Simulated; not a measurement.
```
! title: CdBr2 (model cell, started as rutile): relaxing the cell for a phonon run
! method: DFT PBE, scalar-relativistic, plane waves, PAW
! program: unnamed code
! settings of one run: cutoff 420 eV, 4×4×6 k-mesh, fixed occupations
! cost: 3 runs, 15 s in all on 8 threads of Arm Neoverse V2, shared host (the runs of this entry)
! notes: The structure was built from a prototype and need not be the compound’s stable phase. The starting cell was built on a prototype and not taken from a measurement, so the phase need not exist.
! space group after relaxation (within 0.01 Å): P4_2/mnm
! lattice constant a: 6.828 Å
! lattice constant b: 6.828 Å
! lattice constant c: 4.082 Å
! volume per atom: 31.7 Å³
! gap on the k-mesh: 1.56 eV
CELL_PARAMETERS angstrom
6.82780 0.00000 0.00000
0.00000 6.82780 0.00000
0.00000 0.00000 4.08154
ATOMIC_POSITIONS crystal
Cd 0.00000 0.00000 0.00000
Cd 0.50000 0.50000 0.50000
Br 0.30853 0.30853 0.00000
Br 0.69147 0.69147 0.00000
Br 0.80853 0.19147 0.50000
Br 0.19147 0.80853 0.50000
```

[Logs are printed without paths, hosts, clocks, repeated set-up lines and the standing remarks that a program may print on its own settings, such as how far it seeks lower states.]

[Hosts, paths, dates, database ids (printed as entryN), source tags and the programs' standing remarks are cut or masked in the printed files.]
